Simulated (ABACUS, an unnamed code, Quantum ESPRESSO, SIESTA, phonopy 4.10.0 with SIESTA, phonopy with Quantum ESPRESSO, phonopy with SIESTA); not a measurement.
# InH3 (Pm-3m): modes at Γ in several programs, part 2 of 2

Wanted: relaxed cell and Γ modes of InH3 (Pm-3m), from more than one program.

Quantum ESPRESSO 7.5; DFT LDA, plane waves, GBRV ultrasoft pseudopotentials (first level; the others are named where they enter).

So far. Step 6 (Force constants by phonopy, Quantum ESPRESSO LDA (own …): The lowest optical mode at Γ lies at 350 cm⁻¹. Step 7 (Relaxing the cell, SIESTA LDA SZP): Its volume is 1.9 % below that of the first level.

The structure was built from a prototype and need not be the compound's stable phase.

### Step 8. Forces on displaced atoms, SIESTA LDA SZP (own cell)

forces.py

```python
import os
import numpy as np
from ase.io import read, write
from ase.units import Rydberg
from ase.calculators.siesta import Siesta
from ase.calculators.siesta.parameters import Species
from glob import glob

def calculator(label):
    return Siesta(label='siesta', directory=label, command='mpirun -n 2 siesta < PREFIX.fdf > PREFIX.out', xc='PW92', basis_set='SZP',
                  energy_shift=0.01 * Rydberg, mesh_cutoff=800 * Rydberg, spin='non-polarized', pseudo_path=os.path.abspath('pseudo'), symlink_pseudos=True,
                  species=[Species(symbol=e, basis_set='SZP', pseudopotential=e + '.psml') for e in ['In', 'H']],
                  fdf_arguments={'kgrid.MonkhorstPack': ['12 0 0 0.0', '0 12 0 0.0', '0 0 12 0.0'], 'SCF.DM.Tolerance': 1e-6, 'MaxSCFIterations': 200, 'SCF.MustConverge': True,
                                 'ElectronicTemperature': '0.1 eV', 'SCF.Mixer.Weight': 0.2, 'SCF.Mixer.History': 8, 'Diag.ParallelOverK': True,
                                 'Grid.CellSampling': ['0.5 0.5 0.0', '0.5 0.0 0.5', '0.0 0.5 0.5']})

forces = []
for name in sorted(glob('POSCAR-*')):
    atoms = read(name, format='vasp')
    atoms.calc = calculator(name.replace('POSCAR', 'disp'))
    forces.append(atoms.get_forces())
    print(name, 'energy', round(atoms.get_potential_energy(), 6), 'eV  largest force', round(float(abs(forces[-1]).max()), 5), 'eV/A', flush=True)
np.save('forces.npy', np.array(forces))
```

POSCAR

```
In H 
 1.0000000000000000
     3.7664671999999988    0.0000000000000000    0.0000000000000000
     0.0000000000000000    3.7664671999999988    0.0000000000000000
     0.0000000000000000    0.0000000000000000    3.7664671999999988
 In  H  
   1   3
Direct
  0.0000000000000000  0.0000000000000000  0.0000000000000000
  0.4999999999999999  0.0000000000000000  0.0000000000000000
  0.0000000000000000  0.4999999999999999  0.0000000000000000
  0.0000000000000000  0.0000000000000000  0.4999999999999999
```

displace.py

```python
import phonopy
from phonopy.interface.calculator import read_crystal_structure, write_supercells_with_displacements

cell, info = read_crystal_structure('POSCAR', interface_mode='vasp')
ph = phonopy.Phonopy(cell, supercell_matrix=[1, 1, 1], primitive_matrix='P')
ph.generate_displacements(distance=0.03)
write_supercells_with_displacements('vasp', ph.supercell, ph.supercells_with_displacements)
ph.save('phonopy_disp.yaml')
print(len(ph.supercells_with_displacements), 'displaced supercells of', len(ph.supercell), 'atoms')
```

On the command line:

```bash
python displace.py
python forces.py
```

Worked out from the results:

| Property | Result |
| --- | --- |
| net force left over, by displaced cell | 2.10e-4, 1.00e-5 eV/Å |

The largest force component is 0.22 eV/Å.

### Step 9. From forces to phonons, SIESTA LDA SZP (own cell)

phonons.py

```python
import numpy as np
import phonopy

ph = phonopy.load('phonopy_disp.yaml', produce_fc=False, is_nac=False)
f = np.load('forces.npy')
ph.forces = f - f.mean(axis=1, keepdims=True)
ph.produce_force_constants()
ph.symmetrize_force_constants()
ph.run_qpoints([[0, 0, 0]])
print('THz', np.round(ph.qpoints.frequencies[0], 3))
ph.set_irreps([0, 0, 0], degeneracy_tolerance=0.05)
ph.show_irreps()
```

On the command line:

```bash
python phonons.py
```

Worked out from the results:

| Item | Value |
| --- | --- |
| highest optical zone-centre mode (no LO-TO term) | 1686 cm⁻¹ |
| lowest optical zone-centre mode | 217.8 cm⁻¹ |

No LO-TO term; unit eigenvectors of the mass-weighted matrix. The modes at Γ (shares of kinetic energy by element, %):

```
mode  frequency (cm⁻¹)  symmetry  In %  H %
   1               0.0       T1u    97    3
   2               0.0       T1u    97    3
   3               0.0       T1u    97    3
   4             217.8       T1u     2   98
   5             217.8       T1u     2   98
   6             217.8       T1u     2   98
   7             300.3       T2u     0  100
   8             300.3       T2u     0  100
   9             300.3       T2u     0  100
  10            1686.4       T1u     0  100
  11            1686.4       T1u     0  100
  12            1686.4       T1u     0  100
```

Displacements in mode 6 (217.8 cm⁻¹), the largest set to 1:
```
In1  0.00  0.01 -0.02
H2   0.05 -0.52  1.00
H3   0.20 -0.13  1.00
H4   0.20 -0.52  0.26
```

Displacements in mode 8 (300.3 cm⁻¹), the largest set to 1:
```
In1  0.00  0.00  0.00
H2   0.00 -0.11  1.00
H3   0.13  0.00 -1.00
H4  -0.13  0.11  0.00
```

The highest optical mode goes from 1561 cm⁻¹ in the first level to 1686 cm⁻¹, in a cell 1.9 % smaller, which alone would push it that way.

### Step 10. Side by side: Quantum ESPRESSO LDA GBRV ultrasoft 40 (own cell) and SIESTA LDA SZP (own cell)

Both runs label their modes, so like is set beside like.

Numbers from this step:

```
root-mean-square difference : 126.8 cm⁻¹
largest difference          : 132.1 cm⁻¹
```

Optical modes, paired by symmetry label. Frequencies side by side, by row:

```
q (reciprocal lattice)  mode  Quantum ESPRESSO LDA GBRV ultrasoft 40 (own cell) (cm⁻¹)  SIESTA LDA SZP (own cell) (cm⁻¹)
                 0 0 0     4                                                     349.9                             217.8
                 0 0 0     5                                                     349.9                             217.8
                 0 0 0     6                                                     349.9                             217.8
                 0 0 0     7                                                     422.7                             300.3
                 0 0 0     8                                                     422.7                             300.3
                 0 0 0     9                                                     422.7                             300.3
                 0 0 0    10                                                      1561                              1686
                 0 0 0    11                                                      1561                              1686
                 0 0 0    12                                                      1561                              1686
```

The largest difference on the solved modes is 132.1 cm⁻¹, 8.5 % of the first level's highest frequency, on a mode that goes from 350 to 218 cm⁻¹. With one functional a miss of this size is no scatter between programs: it points to the atomic-orbital basis or the pseudopotentials of the second run.

### Step 11. The ladder

Results are set side by side.

Optical modes at the zone centre, no LO-TO term. Levels:

```
                                            level  volume (Å³/atom)  highest (cm⁻¹)  median (cm⁻¹)  lowest optical (cm⁻¹)  imaginary modes
Quantum ESPRESSO LDA GBRV ultrasoft 40 (own cell)             13.61            1561          422.7                  349.9                0
                        SIESTA LDA SZP (own cell)             13.36            1686          300.3                  217.8                0
```

The highest mode spans 1560.7 to 1686.4 cm⁻¹ over the rows.

### Step 12. Outcome

```yaml
space_group_after_relaxation: Pm-3m
highest_and_lowest_optical_mode_quantum_espresso_lda_gbrv_ultrasoft_40_own_cell: 1561 and 350 cm⁻¹
highest_and_lowest_optical_mode_siesta_lda_szp_own_cell: 1686 and 218 cm⁻¹
highest_optical_zone_centre_mode_no_lo_to_term_first_level: 1561 cm⁻¹
```

In words: With Quantum ESPRESSO LDA the optical modes of InH3 at the zone centre run from 350 to 1561 cm⁻¹, so it is stable at Γ. Each in its own relaxed cell, SIESTA LDA SZP misses Quantum ESPRESSO LDA GBRV ultrasoft 40 by 8.1 % of its highest frequency (root mean square). The levels ran on unlike k meshes (10×10×10 and 12×12×12), which enters the differences in a metal. No phonons were obtained from ABACUS LDA. No row of the table has an imaginary mode at the zone centre; other wavevectors were not solved. These are harmonic frequencies at zero temperature: anharmonic shifts and linewidths and thermal expansion are left out. In a metal the frequencies hang on the k mesh and the smearing, most of all near Kohn anomalies. The unnamed code's run uses PAW files made for PBE under another functional. The structure is a hypothetical one, built on a prototype. The electrons are smeared by 0.1 eV in the forces, which acts like an electron temperature; in a metal or semimetal, modes can move by several per cent with it and with the k mesh.

[Host names and launcher messages were left out of these logs when they were recorded.]

[Logs are printed without paths, hosts, clocks, repeated set-up lines and the standing remarks that a program may print on its own settings, such as how far it seeks lower states.]

[Hosts, paths, dates, database ids (printed as entryN), source tags and the programs' standing remarks are cut or masked in the printed files.]
